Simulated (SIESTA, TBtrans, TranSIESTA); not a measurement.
# C chain with one bond drawn out by 1.4 Å: electron transport, part 2 of 4

Aim: the current through C chain with one bond drawn out by 1.4 Å as the bias grows, with the potential solved under bias. The current runs along the third cell vector; the first and last atoms are layers of the leads.

SIESTA 5.4.2, TranSIESTA 5.4.2 and TBtrans 5.4.2; PBEsol, numerical atomic orbitals (SZP), PseudoDojo norm-conserving files converted to PSML; Green functions with half-infinite leads (the session's first sound run).

So far. Step 2 (One principal layer of the lead): SIESTA lists orbital radii in bohr. The longest on the lead's atoms, 5.41 bohr, is 2.86 Å, so two such orbitals overlap up to 5.73 Å; the nearest atoms of layers two apart are 8.96 Å apart. The projectors of the pseudopotentials let the Hamiltonian reach a little farther than the overlap. Step 3 (Self-consistent junction, 0 V): The open region is not held to a fixed charge; it ends 0.023 electron under neutrality, which is small.

## (4) T(E) at 0 V

This step: PBEsol, numerical atomic orbitals (SZP), PseudoDojo norm-conserving files converted to PSML; open system by non-equilibrium Green functions (TBtrans 5.4.2).

With the Hamiltonian fixed, the transmission follows on an energy grid along the real axis; no further self-consistency is needed.

Contents of TBT.fdf:

```
TS.Voltage 0 eV
%block TBT.k
  1 0 0 0.0
  0 1 0 0.0
  0 0 1 0.0
%endblock TBT.k
%block TBT.Contour.line
  from -2.0125 eV to 2.0125 eV
  delta 0.025 eV
  method mid-rule
%endblock TBT.Contour.line
TBT.T.Bulk true
TBT.DOS.Gf true
TBT.T.Eig 3
TBT.Elecs.Eta 0.0001 eV
TBT.DOS.A true
TBT.Current.Orb true
%include DEV.fdf
```

Launch:

```
> OMP_NUM_THREADS=1 mpirun -n 2 tbtrans TBT.fdf > main.tbt0.out
```

Output:

```text
[set-up: chosen lines alone; mixer, timer, moment and ruler lines and repeats of a warning are left out throughout]
                           *  WELCOME TO TBtrans  *
reinit: Reading from file TBT.fdf
reinit: System Label: DEV
tbt: Number of transport k-points = 1
tbt: Electronic temperature (reference)             =  300.0000 K
tbt: No applied bias
tbt:           >> Electrodes <<
tbt: >> Left
tbt:   Chemical shift                               =    0.000000 eV
tbt:   Electronic temperature                       =  300.000000 K
tbt:   Electrode self-energy imaginary Eta          =  0.1000E-03 eV
tbt: >> Right
tbt:   Chemical shift                               =    0.000000 eV
tbt:   Electronic temperature                       =  300.000000 K
tbt:   Electrode self-energy imaginary Eta          =  0.1000E-03 eV
ts:              >> TBtrans contour <<
 Left principal cell is perfect!
 Right principal cell is perfect!
Region (4): [A]-device
  [ 7 -- 10 ]
  [ 1 -- 6 ]
  [ 7 -- 9 ]
  [ 11 -- 16 ]
  [ 8 -- 10 ]
Region (2): [TRI] device region
tbt: [memory] sum of electrode and sparse: 503.258 kB
tbt: Estimated file size of DEV.TBT.nc: 919.680 kB
[...]
Currents (ensure entire Fermi function window):
Left -> Right, V [V] / I [A]:  0.00000     V /  0.00000     A
Left -> Right, V [V] / P [W]:  0.00000     V /  0.00000     W
```

The job ended after 2.2 s (2 MPI ranks of Arm Neoverse V1, shared host; peak memory 0.18 GiB).

Numbers from this step:

```
transmission at the Fermi level : 0.02917
open channels of the lead       : 2.000
conductance                     : 0.02917 G₀
thermopower                     : -1.959 μV/K
```

One spin. Transmission against energy, zero at the Fermi level:

| energy (eV) | transmission |
| --- | --- |
| -2.000 | 0.00984 |
| -1.900 | 0.0108 |
| -1.800 | 0.0117 |
| -1.700 | 0.0127 |
| -1.600 | 0.0137 |
| -1.500 | 0.0147 |
| -1.400 | 0.0158 |
| -1.300 | 0.0168 |
| -1.200 | 0.0179 |
| -1.100 | 0.0189 |
| -1.000 | 0.0200 |
| -0.900 | 0.0210 |
| -0.800 | 0.0220 |
| -0.700 | 0.0230 |
| -0.600 | 0.0240 |
| -0.500 | 0.0249 |
| -0.400 | 0.0258 |
| -0.300 | 0.0267 |
| -0.200 | 0.0276 |
| -0.100 | 0.0284 |
| 0.000 | 0.0292 |
| 0.100 | 0.0299 |
| 0.200 | 0.0307 |
| 0.300 | 0.0314 |
| 0.400 | 0.0321 |
| 0.500 | 0.0327 |
| 0.600 | 0.0334 |
| 0.700 | 0.0340 |
| 0.800 | 0.0346 |
| 0.900 | 0.0352 |
| 1.000 | 0.0357 |
| 1.100 | 0.0363 |
| 1.200 | 0.0369 |
| 1.300 | 0.0374 |
| 1.400 | 0.0380 |
| 1.500 | 0.0385 |
| 1.600 | 0.0390 |
| 1.700 | 0.0396 |
| 1.800 | 0.0401 |
| 1.900 | 0.0407 |
| 2.000 | 0.0413 |

Mulliken DOS an atom, one spin over height of the atomic layer and energy from the Fermi level.

Ten even steps from '0' (0.007 states/eV) to '9' (0.247 states/eV), each cell a mean:
```
0770
0770
0770
0770
0770
0770
1881
1881
1881
2882
3883
3993
4884
4884
5885
6886
7887
7887
8888
8778
9779
9779
```
Columns: height of the atomic layer (Å) from 8.32 to 13.6 (not evenly spaced); rows upwards: energy from the Fermi level (eV) from -2 to 2.

One spin. The open channels of the lead stays at 2.00 for energy from -2 to 2 eV.

The density of states, device has structure finer than the step of the table below, so its rows give means over 0.1 eV, whole bins alone (the curve runs from -2 to 2 eV). Peaks (eV: height): -0.03: 0.901.

One spin; device region. The density of states, device by energy, zero at the Fermi level; means over each step:

| energy (eV) | density of states, device (states/eV) |
| --- | --- |
| -1.9 | 0.840 |
| -1.8 | 0.839 |
| -1.7 | 0.836 |
| -1.6 | 0.832 |
| -1.5 | 0.826 |
| -1.4 | 0.818 |
| -1.3 | 0.808 |
| -1.2 | 0.797 |
| -1.1 | 0.784 |
| -1.0 | 0.771 |
| -0.9 | 0.756 |
| -0.8 | 0.741 |
| -0.7 | 0.724 |
| -0.6 | 0.708 |
| -0.5 | 0.690 |
| -0.4 | 0.673 |
| -0.3 | 0.655 |
| -0.2 | 0.637 |
| -0.1 | 0.621 |
| 0.0 | 0.679 |
| 0.1 | 0.585 |
| 0.2 | 0.568 |
| 0.3 | 0.551 |
| 0.4 | 0.535 |
| 0.5 | 0.520 |
| 0.6 | 0.505 |
| 0.7 | 0.490 |
| 0.8 | 0.477 |
| 0.9 | 0.464 |
| 1.0 | 0.451 |
| 1.1 | 0.439 |
| 1.2 | 0.428 |
| 1.3 | 0.418 |
| 1.4 | 0.408 |
| 1.5 | 0.399 |
| 1.6 | 0.391 |
| 1.7 | 0.383 |
| 1.8 | 0.376 |
| 1.9 | 0.370 |

The eigenchannel transmission, channel 1 = channel 2 by energy, zero at the Fermi level:

| energy (eV) | eigenchannel transmission, channel 1 = channel 2 |
| --- | --- |
| -2.000 | 0.00492 |
| -1.900 | 0.00538 |
| -1.800 | 0.00585 |
| -1.700 | 0.00634 |
| -1.600 | 0.00685 |
| -1.500 | 0.00736 |
| -1.400 | 0.00788 |
| -1.300 | 0.00841 |
| -1.200 | 0.00893 |
| -1.100 | 0.00946 |
| -1.000 | 0.00998 |
| -0.900 | 0.0105 |
| -0.800 | 0.0110 |
| -0.700 | 0.0115 |
| -0.600 | 0.0120 |
| -0.500 | 0.0124 |
| -0.400 | 0.0129 |
| -0.300 | 0.0133 |
| -0.200 | 0.0138 |
| -0.100 | 0.0142 |
| 0.000 | 0.0146 |
| 0.100 | 0.0150 |
| 0.200 | 0.0153 |
| 0.300 | 0.0157 |
| 0.400 | 0.0160 |
| 0.500 | 0.0164 |
| 0.600 | 0.0167 |
| 0.700 | 0.0170 |
| 0.800 | 0.0173 |
| 0.900 | 0.0176 |
| 1.000 | 0.0179 |
| 1.100 | 0.0182 |
| 1.200 | 0.0184 |
| 1.300 | 0.0187 |
| 1.400 | 0.0190 |
| 1.500 | 0.0192 |
| 1.600 | 0.0195 |
| 1.700 | 0.0198 |
| 1.800 | 0.0201 |
| 1.900 | 0.0203 |
| 2.000 | 0.0206 |

The conductance is 0.0292 G0. The largest eigenchannels at the Fermi level pass 0.015 and 0.015. The thermopower is negative, since T(E) rises through the Fermi level. By hand: With G0 = 2e²/h = 77.48 µS, G = 0.0292 × 77.48 µS = 2.26 µS, a resistance of 442 kΩ. Mott's formula S = −(π²k²T/3e) d ln T/dE has the factor 7.33 µV/K × eV at 300 K; T(−0.05 eV) = 0.02878 and T(+0.05 eV) = 0.02956 give a slope of 0.267 per eV and S ≈ -1.96 µV/K, against -1.96 from the full integral. The shot noise follows from the channels: F = ΣT(1 − T)/ΣT = 0.0287 / 0.0292 = 0.99.

## (5) The open system under bias, bias -0.3 V

This step: PBEsol, numerical atomic orbitals (SZP), PseudoDojo norm-conserving files converted to PSML; open system by non-equilibrium Green functions (TranSIESTA 5.4.2).

The lower lead's level is set to -0.15 eV and the upper one's to +0.15 eV. The run starts from the density of the voltage before, since a large jump in bias often fails to converge.

Contents of DEV.fdf:

```
SystemLabel DEV
NumberOfAtoms 16
NumberOfSpecies 1
%block ChemicalSpeciesLabel
  1 6 C
%endblock ChemicalSpeciesLabel
LatticeConstant 1.0 Ang
%block LatticeVectors
  9.000000 0.000000 0.000000
  0.000000 9.000000 0.000000
  0.000000 0.000000 21.880000
%endblock LatticeVectors
AtomicCoordinatesFormat Ang
%block AtomicCoordinatesAndAtomicSpecies
  4.500000 4.500000 0.640000 1
  4.500000 4.500000 1.920000 1
  4.500000 4.500000 3.200000 1
  4.500000 4.500000 4.480000 1
  4.500000 4.500000 5.760000 1
  4.500000 4.500000 7.040000 1
  4.500000 4.500000 8.320000 1
  4.500000 4.500000 9.600000 1
  4.500000 4.500000 12.280000 1
  4.500000 4.500000 13.560000 1
  4.500000 4.500000 14.840000 1
  4.500000 4.500000 16.120000 1
  4.500000 4.500000 17.400000 1
  4.500000 4.500000 18.680000 1
  4.500000 4.500000 19.960000 1
  4.500000 4.500000 21.240000 1
%endblock AtomicCoordinatesAndAtomicSpecies
XC.Functional GGA
XC.Authors PBEsol
PAO.BasisSize SZP
PAO.EnergyShift 0.01 Ry
PAO.SplitNorm 0.15
Mesh.Cutoff 250 Ry
ElectronicTemperature 300 K
Spin non-polarized
MaxSCFIterations 120
SCF.MustConverge true
SCF.DM.Tolerance 0.002
SCF.H.Tolerance 0.03 eV
TS.SCF.DM.Tolerance 0.0001
TS.SCF.H.Tolerance 3.675e-04 Ry
SCF.Mixer.Method Pulay
SCF.Mixer.Weight 0.1
SCF.Mixer.History 4
WriteMullikenPop 1
%block kgrid.MonkhorstPack
  1 0 0 0.0
  0 1 0 0.0
  0 0 7 0.0
%endblock kgrid.MonkhorstPack
%block TS.Elecs
  Left
  Right
%endblock TS.Elecs
%block TS.Elec.Left
  HS ELEC.TSHS
  chemical-potential Left
  semi-inf-direction -A3
  electrode-position 1
  bulk true
  Eta 0.0001 eV
  Out-of-core true
  tbt.Out-of-core false
%endblock TS.Elec.Left
%block TS.Elec.Right
  HS ELEC.TSHS
  chemical-potential Right
  semi-inf-direction +A3
  electrode-position end -1
  bulk true
  Eta 0.0001 eV
  Out-of-core true
  tbt.Out-of-core false
%endblock TS.Elec.Right
%block TS.ChemPots
  Left
  Right
%endblock TS.ChemPots
%block TS.ChemPot.Left
  mu V/2
  contour.eq
    begin
      C-Left
      T-Left
    end
%endblock TS.ChemPot.Left
%block TS.Contour.C-Left
  part circle
  from -30.0 eV + V/2 to -10 kT + V/2
  points 25
  method g-legendre
%endblock TS.Contour.C-Left
%block TS.Contour.T-Left
  part tail
  from prev to inf
  points 10
  method g-fermi
%endblock TS.Contour.T-Left
%block TS.ChemPot.Right
  mu -V/2
  contour.eq
    begin
      C-Right
      T-Right
    end
%endblock TS.ChemPot.Right
%block TS.Contour.C-Right
  part circle
  from -30.0 eV - V/2 to -10 kT - V/2
  points 25
  method g-legendre
%endblock TS.Contour.C-Right
%block TS.Contour.T-Right
  part tail
  from prev to inf
  points 10
  method g-fermi
%endblock TS.Contour.T-Right
TS.Elecs.Neglect.Principal true
TS.Contours.Eq.Pole 2.5 eV
%block TS.Contours.nEq
  neq
%endblock TS.Contours.nEq
%block TS.Contour.nEq.neq
  part line
  from -|V|/2 - 5 kT to |V|/2 + 5 kT
  delta 0.02 eV
  method mid-rule
%endblock TS.Contour.nEq.neq
SaveElectrostaticPotential true
DM.UseSaveDM true
SolutionMethod transiesta
TS.Voltage -0.3 eV
TS.SCF.dQ.Converge false
TS.Contours.nEq.Eta 0.005 eV
```

Launch:

```
> OMP_NUM_THREADS=1 mpirun -n 2 siesta DEV.fdf > main.scf-0.3.out
```

Output:

```text
[set-up: chosen lines alone; mixer, timer, moment and ruler lines and repeats of a warning are left out throughout]
                           *  WELCOME TO SIESTA  *
reinit: Reading from file DEV.fdf
reinit: System Label: DEV
# WARNING: This information might be incomplete!
siesta: System type = chain
initatomlists: Number of atoms, orbitals, and projectors:     16   144   128
redata: Spin configuration                          = none
redata: Mesh Cutoff                                 =   250.0000 Ry
redata: Max. number of SCF Iter                     =      120
Total number of electrons:    64.000000
siesta: k-grid: Number of k-points = 4
ts: Voltage                                         =   -0.3000 Volts
ts: Electronic temperature                          =  300.000000 K
ts: Solution method                                 =    BTD
ts:           >> Electrodes <<
ts: >> Left
ts:   Semi-infinite direction for electrode         = negative wrt. E3
ts:   Chemical shift                                =   -0.150000 eV
ts:   Electronic temperature                        =  300.000000 K
ts:   Bulk H, S in electrode region                 =    T
ts: >> Right
ts:   Semi-infinite direction for electrode         = positive wrt. E3
ts:   Chemical shift                                =    0.150000 eV
ts:   Electronic temperature                        =  300.000000 K
ts:   Bulk H, S in electrode region                 =    T
ts:            >> Residual contour <<
ts:    Number of poles                              =   16
ts:    Number of poles                              =   16
ts:          >> Equilibrium contour <<
ts:         >> non-Equilibrium contour <<
 Left principal cell is perfect!
 Right principal cell is perfect!
Attempting to read DM, EDM from TSDE file... Succeeded...
                     *  WELCOME TO TRANSIESTA  *
InitMesh: MESH = 90 x 90 x 216 = 1749600
InitMesh: Mesh cutoff (required, used) =   250.000   269.349 Ry
[...]
transiesta: Charge distribution, target =     64.00000
Total charge                  [Q]  :     63.97709
Device                        [D]  :     15.03072
Left                          [E1] :    22.86751
Left                 / device [C1] :     1.04112
Right                         [E2] :    22.86751
Right                / device [C2] :     1.04112
Other                         [O]  :      1.12911
Excess charge                [dQ]  : -2.29088E-02
ts-q:         D        E1        C1        E2        C2         dQ
ts-q:    14.578    22.868     1.052    22.868     1.053 -0.453E+00
[...]
iscf     Eharris(eV)        E_KS(eV)     FreeEng(eV)     dDmax    Ef(eV) dHmax(eV)
ts-scf:    1    -3693.721457    -3698.971509    -3698.971509  0.160931 -7.408531  5.013543
ts-q:    16.115    22.868     1.013    22.868     1.022  0.101E+01
ts-scf:    2    -3704.093882    -3707.283331    -3707.283331  0.376243 -7.408531 10.633801
ts-q:    15.512    22.868     1.021    22.868     1.032  0.429E+00
ts-scf:    3    -3703.078331    -3705.520900    -3705.520900  0.101252 -7.408531  4.827721
ts-q:    14.368    22.868     1.059    22.868     1.060 -0.649E+00
ts-scf:    4    -3681.476382    -3696.580504    -3696.580504  0.320053 -7.408531  6.571719
ts-q:    14.746    22.868     1.049    22.868     1.047 -0.295E+00
ts-scf:    5    -3704.576524    -3700.717208    -3700.717208  0.077013 -7.408531  2.887291
ts-q:    14.758    22.868     1.049    22.868     1.045 -0.283E+00
ts-scf:    6    -3700.964757    -3700.838148    -3700.838148  0.019179 -7.408531  2.764579
ts-q:    14.734    22.868     1.052    22.868     1.043 -0.307E+00
ts-scf:    7    -3700.284192    -3700.568812    -3700.568812  0.024530 -7.408531  2.998721
ts-q:    15.762    22.868     1.015    22.868     1.024  0.665E+00
ts-scf:    8    -3705.922994    -3706.012046    -3706.012046  0.325051 -7.408531  7.314652
ts-q:    14.870    22.868     1.047    22.868     1.040 -0.179E+00
ts-scf:    9    -3694.078921    -3701.774707    -3701.774707  0.286265 -7.408531  1.631027
ts-q:    15.045    22.868     1.040    22.868     1.038 -0.136E-01
ts-scf:   10    -3704.327841    -3703.113845    -3703.113845  0.056691 -7.408531  0.138571
ts-q:    15.180    22.868     1.035    22.868     1.034  0.113E+00
ts-scf:   11    -3704.577192    -3703.901162    -3703.901162  0.048922 -7.408531  1.519342
ts-q:    15.039    22.868     1.039    22.868     1.039 -0.180E-01
ts-scf:   12    -3702.157113    -3703.068977    -3703.068977  0.046762 -7.408531  0.103480
ts-q:    15.033    22.868     1.040    22.868     1.040 -0.240E-01
ts-scf:   13    -3702.986345    -3703.027755    -3703.027755  0.002140 -7.408531  0.032615
ts-q:    15.030    22.868     1.039    22.868     1.040 -0.261E-01
ts-scf:   14    -3702.991725    -3703.009776    -3703.009776  0.001348 -7.408531  0.011480
ts-q:    15.030    22.868     1.039    22.868     1.040 -0.264E-01
ts-scf:   15    -3703.004784    -3703.007280    -3703.007280  0.000554 -7.408531  0.007387
ts-q:    15.031    22.868     1.039    22.868     1.040 -0.258E-01
ts-scf:   16    -3703.011771    -3703.009521    -3703.009521  0.000801 -7.408531  0.012203
ts-q:    15.030    22.868     1.039    22.868     1.040 -0.262E-01
ts-scf:   17    -3703.003596    -3703.006560    -3703.006560  0.000095 -7.408531  0.007914
ts-q:    15.029    22.868     1.039    22.868     1.040 -0.272E-01
ts-scf:   18    -3702.992789    -3702.999684    -3702.999684  0.000671 -7.408531  0.003492
ts-q:    15.030    22.868     1.039    22.868     1.040 -0.267E-01
ts-scf:   19    -3703.002613    -3703.001145    -3703.001145  0.000492 -7.408531  0.003288
ts-q:    15.030    22.868     1.039    22.868     1.040 -0.269E-01
ts-scf:   20    -3702.996691    -3702.998920    -3702.998920  0.000060 -7.408531  0.000817
SCF Convergence by DM+H criterion
max |DM_out - DM_in|         :     0.0000601309
max |H_out - H_in|      (eV) :     0.0008173702
     Q(TS) - Q(dev)          :    -0.0269457802
SCF cycle converged after 20 iterations
[...]
siesta: E_KS(eV) =            -2561.4998
[...]
Max    4.925728    constrained
[...]
Max    4.925728    constrained
[...]
transiesta: Charge distribution, target =     64.00000
Total charge                  [Q]  :     63.97305
Device                        [D]  :     15.02960
Left                          [E1] :    22.86751
Left                 / device [C1] :     1.03939
Right                         [E2] :    22.86751
Right                / device [C2] :     1.03993
Other                         [O]  :      1.12911
Excess charge                [dQ]  : -2.69458E-02
[...]
siesta: Final energy (eV):
siesta:  Band Struct. =    -965.894531
siesta:       Kinetic =    1582.193281
siesta:       Hartree =    3128.864951
siesta:         Edftu =       0.000000
siesta:       Eso     =       0.000000
siesta:    Ext. field =       0.000000
siesta:         Exch. =    -786.582515
siesta:         Corr. =     -81.205177
siesta:     Bulk bias =       0.000000
siesta:   Exch.-corr. =    -867.787692
siesta:  Ion-electron =   -7861.921361
siesta:       Ion-ion =    1457.151014
siesta:       Ekinion =       0.000000
siesta: D3 dispersion =       0.000000
siesta:         Total =   -2561.499808
ts:         E-dN  =       0.151959
ts:     Band Stru =    -237.818670
ts:       Kinetic =     407.428202
ts:      Ion-elec =   -7828.655394
ts:         Total =   -3702.998920
siesta:         Fermi =      -7.408531
siesta: Atomic forces (eV/Ang):
siesta:      1    0.000000    0.000000    1.034983
siesta:      2   -0.000000    0.000000   -1.002058
siesta:      3    0.000000    0.000000    1.109508
siesta:      4    0.000000    0.000000   -1.340390
siesta:      5   -0.000000    0.000000    1.795555
siesta:      6   -0.000000    0.000000   -2.928884
siesta:      7    0.000000    0.000000    1.254099
siesta:      8    0.000000    0.000000    4.925728
siesta:      9   -0.000000    0.000000   -4.563799
siesta:     10   -0.000000    0.000000   -1.724159
siesta:     11    0.000000    0.000000    2.868931
siesta:     12    0.000000    0.000000   -1.653011
siesta:     13   -0.000000   -0.000000    1.305423
siesta:     14    0.000000    0.000000   -1.094107
siesta:     15    0.000000    0.000000    0.923409
siesta:     16   -0.000000    0.000000   -0.787395
siesta: ----------------------------------------
siesta:    Tot    0.000000    0.000000    0.123832
[...]
WARNING: BASIS_ENTHALPY and BASIS_HARRIS_ENTHALPY files are deprecated. They will be removed in future releases.
[...]
Mulliken Atomic Populations:
Atom #   charge [q] valence [e]  Species
     1     0.000234    3.999766  C
     2     0.004681    3.995319  C
     3    -0.004114    4.004114  C
     4     0.011511    3.988489  C
     5    -0.005346    4.005346  C
     6     0.041272    3.958728  C
     7    -0.037162    4.037162  C
     8     0.011336    3.988664  C
     9     0.002232    3.997768  C
    10    -0.045665    4.045665  C
    11     0.041587    3.958413  C
    12    -0.005926    4.005926  C
    13     0.011505    3.988495  C
    14    -0.004114    4.004114  C
    15     0.004681    3.995319  C
    16     0.000234    3.999766  C
--------------------
 Total     0.026946
[...]
dhscf: Vacuum level (max, mean) =    0.191259    0.044496 eV
[...]
Job completed
Job completed
```

Elapsed: 18 s, on 2 MPI ranks; peak memory 0.57 GiB.

Numbers from this step:

| Item | Value |
| --- | --- |
| excess charge of the open region | -0.0269 e |

Electrostatic, mean over the points within 1.5 Å of the atoms' projections. Table of potential energy less that at 0 V, bias -0.3 V by z:

z (Å), potential energy less that at 0 V, bias -0.3 V (eV) and a bar from the least value:
```
      0.0     -0.150 #
      0.5     -0.145 #
      1.0     -0.141 ##
      1.5     -0.137 ##
      2.0     -0.132 ##
      2.5     -0.128 ###
      3.0     -0.125 ###
      3.5     -0.121 ####
      4.0     -0.118 ####
      4.5     -0.115 ####
      5.0     -0.112 ####
      5.5     -0.111 #####
      6.0     -0.110 #####
      6.5     -0.112 ####
      7.0     -0.119 ####
      7.5     -0.130 ###
      8.0     -0.137 ##
      8.5     -0.140 ##
      9.0     -0.133 ##
      9.5     -0.141 ##
     10.0     -0.157 
     10.5     -0.123 ###
     11.0     -0.095 ######
     11.5     -0.089 #######
     12.0     -0.020 #############
     12.5      0.114 ###########################
     13.0      0.113 ###########################
     13.5      0.091 ########################
     14.0      0.098 #########################
     14.5      0.099 #########################
     15.0      0.097 #########################
     15.5      0.098 #########################
     16.0      0.099 #########################
     16.5      0.102 #########################
     17.0      0.105 ##########################
     17.5      0.109 ##########################
     18.0      0.114 ###########################
     18.5      0.119 ###########################
     19.0      0.124 ############################
     19.5      0.128 ############################
     20.0      0.133 #############################
     20.5      0.138 #############################
     21.0      0.143 ##############################
     21.5      0.148 ##############################
```

The open region is not held to a fixed charge; it ends 0.027 electron under neutrality, which is small.

[end of part 2 of 4]

[Logs are printed without paths, hosts, clocks, repeated set-up lines and the standing remarks that a program may print on its own settings, such as how far it seeks lower states.]

[Hosts, paths, dates, database ids (printed as entryN), source tags and the programs' standing remarks are cut or masked in the printed files.]

[The hand estimate by Mott's formula is printed only where it lies within 25 % of the full integral.]
